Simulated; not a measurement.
## λ, α²F and ρ(T) of BaAgGe in the AlB2 type

Wanted: the electron–phonon coupling λ, α²F(ω) and the phonon-limited resistivity of BaAgGe in the AlB2 type, on meshes from cheap to dear.

Main program and level: unnamed code; DFT PBE, scalar-relativistic, plane waves, PAW; PAW set soft_1.

The structure was built from a prototype and need not be the compound's stable phase.

## 1. Starting point

The structure is hexagonal, space group P-6m2 (No. 187). The conventional cell has a = 4.838 Å, b = 4.838 Å, c = 5.080 Å, α = 90.00°, β = 90.00°, γ = 120.00°. Nearest to Ba lie 6 Ge at 3.78 Å and 6 Ag at 3.78 Å. Nearest to Ge lie 3 Ag at 2.79 Å and 6 Ba at 3.78 Å. Nearest to Ag lie 3 Ge at 2.79 Å and 6 Ba at 3.78 Å. Farther neighbours are not listed.

## 2. Relaxing cell and atoms

The structure is brought to rest under this functional.

input.yaml

```yaml
crystal:
  lattice:
    - [4.83778, 0.0, 0.0]
    - [-2.41889, 4.18964, 0.0]
    - [0.0, 0.0, 5.07967]
  atoms:
    - { symbol: Ba, position: [0.0, 0.0, 0.0] }
    - { symbol: Ge, position: [0.33333333, 0.66666667, 0.5] }
    - { symbol: Ag, position: [0.66666667, 0.33333333, 0.5] }
kpoints:
  mp_grid: { grid: [9, 9, 6] }
hamiltonian:
  xc: pbe
  pseudopotentials: { kind: paw, paw: { folder: soft_1 } }
scf:
  occupations: { method: gaussian, width: 0.1 }
output:
  forces: true
  stress: true
  eigenvalues: true
relax:
  adjacent_minimum: "off"
  f_tol: 0.005
  max_steps: 80
  cell: { stress_tol: 0.05 }
```

Started as:

```bash
> dft run input.yaml --threads 4 --pin off --max-ram 12288MiB --backend cpu --events-out ev --progress --plain --runs-dir out
```

Numbers of over 12 decimals in the logs are rounded to 6 here.

What it wrote:

```text
Engine: dft, aarch64-unknown-linux-gnu
Pseudopotentials: kind: paw
Pseudopotential: Ba, paw, valence charge 10, recommended cutoff 420 eV (normal), soft_1/Ba.paw
Pseudopotential: Ge, paw, valence charge 14, recommended cutoff 420 eV (normal), soft_1/Ge.paw
Pseudopotential: Ag, paw, valence charge 19, recommended cutoff 420 eV (normal), soft_1/Ag.paw
Functional definition: PBE
  parameter kappa = 0.804
  parameter beta = 0.066725
  exchange = pbe_x(kappa = kappa, mu = beta*pi^2/3)
  correlation = pbe_c(beta = beta)
Crystal: 3 atoms, lattice volume = 102.958 Å³
Basis set: ecut = 420 eV, 1991 PW (Γ), exchange–correlation on 72×72×72 points (8 copies of the dense FFT grid, shifted against one another)
Bands: 26, of which v1, the nominal top of the filled ones, is band 22 counted from 1 (21 counted from 0)
Symmetry: 12 space group operations
Space group: P-6m2 (ITA 187), of the structure as read, at distance tolerance 4.7e-5 Å
k-points: 48 of 486 (time reversal used)
Non-local potential: Ba, projectors of the file, l = 0: 3, l = 1: 2, l = 2: 2, l = 3: 2
Non-local potential: Ge, projectors of the file, l = 0: 2, l = 1: 2, l = 2: 3, l = 3: 1
Non-local potential: Ag, projectors of the file, l = 0: 3, l = 1: 2, l = 2: 2, l = 3: 1
PAW form: soft (Blöchl's): semilocal exchange-correlation on the pseudo side does not see the compensation charge
PAW one-centre angular grid: Ba, 194 points (default); XC on 64 Gauss nodes
PAW one-centre angular grid: Ge, 590 points (default); XC on 64 Gauss nodes
PAW one-centre angular grid: Ag, 590 points (default); XC on 64 Gauss nodes
Initial density: superposition of atomic densities (chi_scale 0.1, normalization cell, long waves kept (reshape's long-wave potential 0.00 eV rms))
Initial wavefunctions: pseudopotential atomic-orbital guess
Functional: x = pbe(κ = 0.804, μ = 0.219515), c = pbe(β = 0.066725)
SCF iter   1: F=—  HF=-17839.250913 eV  |F-HF|=—  |Δ(HF+E_count)|=         —  Δρ=1.01e-1  dr2=1.79e1  ethr=3.10e-3  ⟨swp⟩=9.1  Hψ=6752  notcnv=0
preconditioner: auto → Kerker (q_TF=auto, 2.359 Å⁻¹)  [metal: Δε(μ)=0.020 eV  Ē_g=7.508 eV  σ=0.100 eV  W_gap=0.11  n_scr=20 (ndim 8)  ℏωp=17.6 eV  f_vac=0.000  D(μ)=3.43/eV (n_scr^D=20)]
SCF iter   2: F=—  HF=-17837.287867 eV  |F-HF|=—  |Δ(HF+E_count)|=    1.96e0  Δρ=4.43e-2  dr2=4.54e0  ethr=3.10e-3  ⟨swp⟩=3.0  Hψ=2994  notcnv=0  defer=10
SCF iter   3: F=—  HF=-17836.500692 eV  |F-HF|=—  |Δ(HF+E_count)|=   7.87e-1  Δρ=1.61e-2  dr2=7.64e-1  ethr=3.10e-3  ⟨swp⟩=3.8  Hψ=2136  notcnv=0  defer=13
SCF iter   4: F=—  HF=-17836.325392 eV  |F-HF|=—  |Δ(HF+E_count)|=   1.75e-1  Δρ=5.97e-3  dr2=1.03e-1  ethr=1.78e-3  ⟨swp⟩=4.0  Hψ=2780  notcnv=0  defer=10
SCF iter   5: F=—  HF=-17836.294388 eV  |F-HF|=—  |Δ(HF+E_count)|=   3.10e-2  Δρ=2.41e-3  dr2=1.01e-2  ethr=2.40e-4  ⟨swp⟩=2.1  Hψ=2177  notcnv=0  defer=10
SCF iter   6: F=—  HF=-17836.292271 eV  |F-HF|=—  |Δ(HF+E_count)|=   2.12e-3  Δρ=8.19e-4  dr2=9.74e-4  ethr=2.35e-5  ⟨swp⟩=2.1  Hψ=2425  notcnv=0  defer=10
SCF iter   7: F=—  HF=-17836.292474 eV  |F-HF|=—  |Δ(HF+E_count)|=   2.03e-4  Δρ=2.38e-4  dr2=1.09e-4  ethr=2.27e-6  ⟨swp⟩=2.0  Hψ=1640  notcnv=0  defer=10
SCF iter   8: F=—  HF=-17836.292500 eV  |F-HF|=—  |Δ(HF+E_count)|=   2.61e-5  Δρ=5.38e-5  dr2=5.94e-6  ethr=2.54e-7  ⟨swp⟩=3.0  Hψ=2043  notcnv=0  defer=10
SCF iter   9: F=—  HF=-17836.292507 eV  |F-HF|=—  |Δ(HF+E_count)|=   7.44e-6  Δρ=1.96e-5  dr2=1.13e-6  ethr=1.38e-8  ⟨swp⟩=2.0  Hψ=2024  notcnv=0  defer=10
SCF iter  10: F=—  HF=-17836.292508 eV  |F-HF|=—  |Δ(HF+E_count)|=   2.66e-7  Δρ=9.94e-6  dr2=2.63e-7  ethr=2.64e-9  ⟨swp⟩=2.0  Hψ=1364  notcnv=0  defer=10
SCF iter  11: F=-17836.292508 eV  HF=-17836.292508 eV  |F-HF|=2.61e-9  |Δ(HF+E_count)|=   1.00e-8  Δρ=3.30e-6  dr2=1.58e-8  ethr=2.33e-10  ⟨swp⟩=7.6  Hψ=5747  notcnv=0
SCF 1 converged in 11 iterations: F = -17836.292508 eV  dr2 = 1.58e-8
  greatest PAW one-centre occupation: 1.001 electrons in one spin orbital (limit 2), on the Ag atom at site 2 (counted from 0), in its partial waves of l = 0
relax step   1: F+E_penalty+E_count = -17836.29250754 eV  Δ(F+E_penalty+E_count) = +0.000e0 eV  max|allowed force component| = 1.264e-16 eV/Å  Δτ_max = 0.0000 Å  P = -4.455 GPa  Ω = 102.958 Å³  (11 SCF iters, dr2 threshold 1.00e-7 eV, accepted)
Crystal: 3 atoms, lattice volume = 91.766 Å³
Basis set: ecut = 420 eV, 1799 PW (Γ), exchange–correlation on 72×72×72 points (8 copies of the dense FFT grid, shifted against one another)
Initial density: handed on by an earlier stage of this run
Initial wavefunctions: those handed on with the density
iter 1 solved again at ethr=5.86e-4 eV; its pass at ethr=3.10e-3 eV (dr2=2.52e-1 eV) is discarded
SCF iter   1: F=—  HF=-17836.578675 eV  |F-HF|=—  |Δ(HF+E_count)|=         —  Δρ=1.22e-2  dr2=2.59e-1  ethr=5.86e-4  ⟨swp⟩=1.0  Hψ=7066  notcnv=0
preconditioner: auto → Kerker (q_TF=auto, 2.404 Å⁻¹)  [metal: Δε(μ)=0.026 eV  Ē_g=8.811 eV  σ=0.100 eV  W_gap=0.15  n_scr=20 (ndim 8)  ℏωp=18.6 eV  f_vac=0.000  D(μ)=3.72/eV (n_scr^D=28)]
SCF iter   2: F=—  HF=-17836.526529 eV  |F-HF|=—  |Δ(HF+E_count)|=   5.21e-2  Δρ=4.25e-3  dr2=3.11e-2  ethr=5.86e-4  ⟨swp⟩=2.0  Hψ=1801  notcnv=0
SCF iter   3: F=—  HF=-17836.519791 eV  |F-HF|=—  |Δ(HF+E_count)|=   6.74e-3  Δρ=2.27e-3  dr2=1.22e-2  ethr=7.24e-5  ⟨swp⟩=1.0  Hψ=1632  notcnv=0  defer=1
SCF iter   4: F=—  HF=-17836.516312 eV  |F-HF|=—  |Δ(HF+E_count)|=   3.48e-3  Δρ=6.01e-4  dr2=5.21e-4  ethr=2.83e-5  ⟨swp⟩=2.1  Hψ=1626  notcnv=0  defer=4
SCF iter   5: F=—  HF=-17836.516251 eV  |F-HF|=—  |Δ(HF+E_count)|=   6.09e-5  Δρ=1.86e-4  dr2=4.57e-5  ethr=1.21e-6  ⟨swp⟩=2.1  Hψ=1812  notcnv=0  defer=4
SCF iter   6: F=—  HF=-17836.516269 eV  |F-HF|=—  |Δ(HF+E_count)|=   1.79e-5  Δρ=9.61e-5  dr2=9.75e-6  ethr=1.06e-7  ⟨swp⟩=2.0  Hψ=2026  notcnv=0  defer=4
SCF iter   7: F=—  HF=-17836.516255 eV  |F-HF|=—  |Δ(HF+E_count)|=   1.39e-5  Δρ=3.57e-5  dr2=2.00e-6  ethr=2.27e-8  ⟨swp⟩=2.0  Hψ=2022  notcnv=0  defer=4
SCF iter   8: F=—  HF=-17836.516256 eV  |F-HF|=—  |Δ(HF+E_count)|=   9.54e-7  Δρ=2.01e-5  dr2=5.74e-7  ethr=4.65e-9  ⟨swp⟩=2.0  Hψ=2027  notcnv=0  defer=4
SCF iter   9: F=-17836.516256 eV  HF=-17836.516256 eV  |F-HF|=7.69e-9  |Δ(HF+E_count)|=   6.71e-8  Δρ=4.95e-6  dr2=4.56e-8  ethr=6.98e-10  ⟨swp⟩=6.2  Hψ=5182  notcnv=0
SCF 2 converged in 9 iterations: F = -17836.516256 eV  dr2 = 4.56e-8
relax step   2: F+E_penalty+E_count = -17836.51625596 eV  Δ(F+E_penalty+E_count) = -2.237e-1 eV  max|allowed force component| = 1.295e-16 eV/Å  Δτ_max = 0.0000 Å  P = -1.530 GPa  Ω = 91.766 Å³  energy of the carried Pulay correction = +1.734e-3 eV  (9 SCF iters, dr2 threshold 3.00e-7 eV, accepted)
Crystal: 3 atoms, lattice volume = 86.829 Å³
Basis set: ecut = 420 eV, 1715 PW (Γ), exchange–correlation on 72×72×72 points (8 copies of the dense FFT grid, shifted against one another)
iter 1 solved again at ethr=1.42e-4 eV; its pass at ethr=3.10e-3 eV (dr2=6.11e-2 eV) is discarded
SCF iter   1: F=—  HF=-17836.548326 eV  |F-HF|=—  |Δ(HF+E_count)|=         —  Δρ=6.19e-3  dr2=6.28e-2  ethr=1.42e-4  ⟨swp⟩=1.0  Hψ=6995  notcnv=0
preconditioner: auto → Kerker (q_TF=auto, 2.427 Å⁻¹)  [metal: Δε(μ)=0.028 eV  Ē_g=9.084 eV  σ=0.100 eV  W_gap=0.15  n_scr=20 (ndim 8)  ℏωp=19.1 eV  f_vac=0.000  D(μ)=3.63/eV (n_scr^D=28)]
SCF iter   2: F=—  HF=-17836.535329 eV  |F-HF|=—  |Δ(HF+E_count)|=   1.30e-2  Δρ=2.19e-3  dr2=8.11e-3  ethr=1.42e-4  ⟨swp⟩=2.0  Hψ=1499  notcnv=0
SCF iter   3: F=—  HF=-17836.533618 eV  |F-HF|=—  |Δ(HF+E_count)|=   1.71e-3  Δρ=1.15e-3  dr2=2.78e-3  ethr=1.89e-5  ⟨swp⟩=1.8  Hψ=1385  notcnv=0
SCF iter   4: F=—  HF=-17836.532843 eV  |F-HF|=—  |Δ(HF+E_count)|=   7.75e-4  Δρ=3.24e-4  dr2=1.35e-4  ethr=6.47e-6  ⟨swp⟩=2.0  Hψ=1593  notcnv=0
SCF iter   5: F=—  HF=-17836.532805 eV  |F-HF|=—  |Δ(HF+E_count)|=   3.82e-5  Δρ=1.02e-4  dr2=1.12e-5  ethr=3.15e-7  ⟨swp⟩=2.1  Hψ=2029  notcnv=0
SCF iter   6: F=—  HF=-17836.532806 eV  |F-HF|=—  |Δ(HF+E_count)|=   1.89e-6  Δρ=2.85e-5  dr2=7.40e-7  ethr=2.60e-8  ⟨swp⟩=2.0  Hψ=2025  notcnv=0
SCF iter   7: F=—  HF=-17836.532806 eV  |F-HF|=—  |Δ(HF+E_count)|=   5.62e-7  Δρ=1.41e-5  dr2=3.25e-7  ethr=6.98e-10  ⟨swp⟩=6.5  Hψ=5922  notcnv=0
SCF iter   8: F=-17836.532806 eV  HF=-17836.532806 eV  |F-HF|=4.11e-9  |Δ(HF+E_count)|=   7.26e-8  Δρ=5.52e-6  dr2=6.34e-8  ethr=6.98e-10  ⟨swp⟩=4.3  Hψ=3962  notcnv=0
SCF 3 converged in 8 iterations: F = -17836.532806 eV  dr2 = 6.34e-8
relax step   3: F+E_penalty+E_count = -17836.53280594 eV  Δ(F+E_penalty+E_count) = -1.655e-2 eV  max|allowed force component| = 2.051e-16 eV/Å  Δτ_max = 0.0000 Å  P = +0.624 GPa  Ω = 86.829 Å³  energy of the carried Pulay correction = +2.564e-3 eV  (8 SCF iters, dr2 threshold 3.00e-7 eV, accepted)
[...]
relax step   4: F+E_penalty+E_count = -17836.53501910 eV  Δ(F+E_penalty+E_count) = -2.213e-3 eV  max|allowed force component| = 1.133e-16 eV/Å  Δτ_max = 0.0000 Å  P = -0.046 GPa  Ω = 88.193 Å³  energy of the carried Pulay correction = +2.330e-3 eV  (7 SCF iters, dr2 threshold 3.00e-7 eV, accepted)
[...]
relax step   5: F+E_penalty+E_count = -17836.53506067 eV  Δ(F+E_penalty+E_count) = -4.157e-5 eV  max|allowed force component| = 9.580e-17 eV/Å  Δτ_max = 0.0000 Å  P = -0.002 GPa  Ω = 88.092 Å³  energy of the carried Pulay correction = +2.347e-3 eV  (6 SCF iters, dr2 threshold 1.21e-8 eV, accepted)
Basis set: ecut = 420 eV, 1727 PW (Γ), exchange–correlation on 64×64×72 points (8 copies of the dense FFT grid, shifted against one another)
Initial wavefunctions: pseudopotential atomic-orbital guess (no wavefunctions were taken with the density)
iter 1 solved again at ethr=6.20e-7 eV; its pass at ethr=3.10e-3 eV (dr2=2.67e-4 eV) is discarded
SCF iter   1: F=—  HF=-17836.532690 eV  |F-HF|=—  |Δ(HF+E_count)|=         —  Δρ=1.90e-4  dr2=5.15e-6  ethr=6.20e-7  ⟨swp⟩=3.0  Hψ=9029  notcnv=0
preconditioner: auto → Kerker (q_TF=auto, 2.421 Å⁻¹)  [metal: Δε(μ)=0.017 eV  Ē_g=9.146 eV  σ=0.100 eV  W_gap=0.10  n_scr=20 (ndim 8)  ℏωp=19.0 eV  f_vac=0.000  D(μ)=3.70/eV (n_scr^D=28)]
SCF iter   2: F=—  HF=-17836.532706 eV  |F-HF|=—  |Δ(HF+E_count)|=   1.61e-5  Δρ=9.61e-5  dr2=2.18e-6  ethr=1.20e-8  ⟨swp⟩=2.0  Hψ=2273  notcnv=0
SCF iter   3: F=—  HF=-17836.532713 eV  |F-HF|=—  |Δ(HF+E_count)|=   6.50e-6  Δρ=4.07e-5  dr2=3.71e-7  ethr=5.06e-9  ⟨swp⟩=2.8  Hψ=1930  notcnv=0
SCF iter   4: F=—  HF=-17836.532713 eV  |F-HF|=—  |Δ(HF+E_count)|=   5.60e-7  Δρ=4.01e-6  dr2=1.12e-8  ethr=8.63e-10  ⟨swp⟩=2.0  Hψ=1650  notcnv=0
SCF iter   5: F=—  HF=-17836.532713 eV  |F-HF|=—  |Δ(HF+E_count)|=   3.00e-9  Δρ=1.64e-6  dr2=2.39e-9  ethr=2.60e-11  ⟨swp⟩=2.0  Hψ=2277  notcnv=0
SCF iter   6: F=—  HF=-17836.532713 eV  |F-HF|=—  |Δ(HF+E_count)|=   2.47e-9  Δρ=3.94e-7  dr2=2.39e-10  ethr=5.55e-12  ⟨swp⟩=2.0  Hψ=2034  notcnv=0
SCF iter   7: F=—  HF=-17836.532713 eV  |F-HF|=—  |Δ(HF+E_count)|=  3.64e-11  Δρ=1.23e-7  dr2=3.04e-11  ethr=1.00e-12  ⟨swp⟩=1.8  Hψ=1356  notcnv=0
SCF iter   8: F=-17836.532713 eV  HF=-17836.532713 eV  |F-HF|=0.00e0  |Δ(HF+E_count)|=  3.64e-12  Δρ=3.85e-8  dr2=1.74e-12  ethr=1.00e-12  ⟨swp⟩=5.6  Hψ=5035  notcnv=0
SCF 6 converged in 8 iterations: F = -17836.532713 eV  dr2 = 1.74e-12
  greatest PAW one-centre occupation: 1.002 electrons in one spin orbital (limit 2), on the Ag atom at site 2 (counted from 0), in its partial waves of l = 0
relax step   6: F+E_penalty+E_count = -17836.53271310 eV  Δ(F+E_penalty+E_count) = +2.348e-3 eV  max|allowed force component| = 9.580e-17 eV/Å  Δτ_max = 0.0000 Å  P = -0.006 GPa  Ω = 88.092 Å³  stress off target by 3.51e-2 GPa  SCF on the basis re-selected at this cell (its energy is not comparable with the rows above)  (8 SCF iters)
basis re-selected at this cell: Δ(F+E_penalty+E_count) = +2.348e-3 eV, ΔP = -0.004 GPa vs the last step (what re-selecting the basis moved, of the pressure what is left beyond the Pulay correction that the steps carried, after the strain that the cell walked since its last selection, with what the two solves' SCF thresholds leave and, on support functions, any second-order correction that the steps lacked; it is no measure of the basis error at this ecutwfc). The dense FFT grid was sized anew with the basis: this SCF ran on 32×32×36 points, the steps before it on 36×36×36, so part of this shift can come from that change (see relax.cell in the input reference). [rest of the remark cut]
SCF converged after 8 iterations
Free energy (F): -17836.532713 eV
Harris-Foulkes:  -17836.532713 eV  (|F-HF|=0.00e0)
Internal energy: -17836.514192 eV  (E = F + TS)
E sigma→0 (E₀):  -17836.523453 eV
Entropy (-TS):   -0.018521 eV (-6.174 meV/atom)
Fermi energy:    9.399483 eV
--- Per-component energies (eV) ---
  E_band       = -551.399011
  E_kinetic    = 718.162189
  E_local      = -6137.713088  (includes V_loc(G=0)·N_el)
  E_nonlocal   = 340.355272
  E_hartree    = 2876.057342
  E_xc         = -428.324094
  E_vxc        = -393.708884  (∫ρ·V_xc dr)
  E_paw        = -11162.148327  (= ΣΔE_a)
  E_vpaw       = -830.609537  (= ΣTr[D̂ρ^β])
  E_aug_tail   = 0.000382  (compensation charges beyond the density's cutoff)
  E_ewald      = -4042.903867
  E_smearing   = -0.018521  (= −TS)
  E_closure    = -0.000000  (closes the sum)
  Σ components = -17836.532713   (vs F -17836.532713, Δ=0.00e0)
--- Forces (eV/Å), atoms counted from 1 ---
  atom   1  Ba     0.00000000     0.00000000    -0.00000000
  atom   2  Ge     0.00000000    -0.00000000     0.00000000
  atom   3  Ag     0.00000000     0.00000000    -0.00000000
  max |Σ_I F_I| component: 5.32e-17 eV/Å
--- Stress (GPa, compression-positive) ---
        0.008027       0.000000       0.000000
        0.000000       0.008027       0.000000
        0.000000       0.000000      -0.035138
  P = ⅓ Tr σ = -0.0064 GPa (-0.064 kbar)
--- Band table (eV; the first three rows and the last of 48) ---
  k-point 0: bands = [... 18 lower, 4.9584, 9.5642, 10.0781, 10.0781, 10.4996, 10.6662, 13.7178, 13.7178]
  k-point 1: bands = [... 18 lower, 4.9595, 8.5541, 10.2372, 10.2372, 10.9050, 11.3776, 12.8273, 12.8273]
  k-point 2: bands = [... 18 lower, 5.1262, 7.4139, 10.6545, 10.6545, 11.5028, 12.2362, 12.2362, 12.3203]
  k-point 47: bands = [... 18 lower, 5.4694, 6.1949, 8.4231, 8.9967, 10.4296, 13.5925, 14.0264, 14.6342]
--- Relaxed structure (5 steps of the walk, 5 accepted, 1 SCFs on fresh bases) ---
  F+E_penalty+E_count = -17836.53271310 eV   max|allowed force component| = 9.580e-17 eV/Å   (the final SCF, on the basis selected at the relaxed cell)
  cell:  # Å, volume = 88.0925 Å³
    - [4.594447, -2.7015415368475242e-17, 0]
    - [-2.297223, 3.978907, 0]
    - [0, 0, 4.818832]
  atoms:
    - { symbol: Ba, position: [0, 0, 0] }
    - { symbol: Ge, position: [0.333333, 0.666667, 0.5] }
    - { symbol: Ag, position: [0.666667, 0.333333, 0.5] }
```

It took 26 s on 4 threads of Arm Neoverse V1, shared host; peak memory 0.43 GiB.

Relaxation path:

```
step  energy less that of the first step (eV)  largest force component (eV/Å)  pressure (GPa)  volume (Å³)
   1                                   0.0000                          0.0000           -4.45       102.96
   2                                  -0.2237                          0.0000           -1.53        91.77
   3                                  -0.2403                          0.0000            0.62        86.83
   4                                  -0.2425                          0.0000           -0.05        88.19
   5                                  -0.2426                          0.0000            0.00        88.09
  6*                                  -0.2402                          0.0000           -0.01        88.09
```

Relaxation steps marked * repeat the geometry before them on a plane-wave basis chosen anew for their cell, so energy and pressure can jump there.

Forces are held to the 12 operations that the run works with; a distortion that breaks them can't arise in this run.

```
conventional cell, symmetrised  before  after   change
                         a (Å)   4.838  4.594   -5.0 %
                         b (Å)   4.838  4.594   -5.0 %
                         c (Å)   5.080  4.819   -5.1 %
              volume (Å³/atom)   34.32  29.36  -14.4 %
```

Final coordinates:

```cif
data_structure
_symmetry_space_group_name_H-M 'P 1'
_symmetry_Int_Tables_number 1
_cell_length_a 4.5944
_cell_length_b 4.5944
_cell_length_c 4.8188
_cell_angle_alpha 90.000
_cell_angle_beta 90.000
_cell_angle_gamma 120.000
_cell_volume 88.09
loop_
_atom_site_label
_atom_site_type_symbol
_atom_site_fract_x
_atom_site_fract_y
_atom_site_fract_z
_atom_site_occupancy
Ba1 Ba 0.00000 0.00000 0.00000 1
Ge2 Ge 0.33333 0.66667 0.50000 1
Ag3 Ag 0.66667 0.33333 0.50000 1
```

This step gave:

```
pressure          : -0.006361 GPa
volume per atom   : 29.36 Å³/atom
metallic on mesh  : yes
gap on the k-mesh : 0 eV
```

The largest force is now zero by symmetry and the largest stress component 0.035 GPa.

## 3. Relaxing cell and atoms

The relaxation is repeated from the new cell as a check.

input.yaml, the sections that differ from step 2:

```yaml
crystal:
  lattice:
    - [4.5944465526, 0.0, 0.0]
    - [-2.2972232763, 3.9789074309, 0.0]
    - [0.0, 0.0, 4.8188319375]
  atoms:
    - { symbol: Ba, position: [0.0, 0.0, 0.0] }
    - { symbol: Ge, position: [0.3333333333, 0.6666666667, 0.5] }
    - { symbol: Ag, position: [0.6666666667, 0.3333333333, 0.5] }
# kpoints, hamiltonian, scf, output, relax: as in step 2
```

What it wrote:

```text
[the first part of the log is left out]
  E_vxc        = -393.708888  (∫ρ·V_xc dr)
  E_paw        = -11162.148331  (= ΣΔE_a)
  E_vpaw       = -830.609518  (= ΣTr[D̂ρ^β])
  E_aug_tail   = 0.000382  (compensation charges beyond the density's cutoff)
  E_ewald      = -4042.903867
  E_smearing   = -0.018521  (= −TS)
  E_closure    = -0.000000  (closes the sum)
  Σ components = -17836.532713   (vs F -17836.532713, Δ=0.00e0)
[...]
--- Stress (GPa, compression-positive) ---
        0.008032      -0.000000       0.000000
       -0.000000       0.008032       0.000000
        0.000000       0.000000      -0.035141
  P = ⅓ Tr σ = -0.0064 GPa (-0.064 kbar)
--- Band table (eV; the first three rows and the last of 48) ---
[...]
--- Relaxed structure (1 steps of the walk, 1 accepted, 1 SCFs on fresh bases) ---
[...]
cell:  # Å, volume = 88.0925 Å³
    - [4.594447, 0.0, 0.0]
    - [-2.297223, 3.978907, 0.0]
    - [0.0, 0.0, 4.8188319375]
  atoms:
    - { symbol: Ba, position: [0.0, 0.0, 0.0] }
    - { symbol: Ge, position: [0.333333, 0.666667, 0.5] }
    - { symbol: Ag, position: [0.666667, 0.333333, 0.5] }
```

Elapsed: 8.7 s, on 4 threads; peak memory 0.41 GiB.

Little changed from the start: no atom moved by 0.005 Å and no cell edge by 0.1 %.

Numbers from this step:

* pressure: -0.006359 GPa

The largest force is now zero by symmetry and the largest stress component 0.035 GPa.

(Continued in part 2 of 4.)

[Logs are printed without paths, hosts, clocks, repeated set-up lines and the standing remarks that a program may print on its own settings, such as how far it seeks lower states.]

[Hosts, paths, dates, database ids (printed as entryN), source tags and the programs' standing remarks are cut or masked in the printed files.]
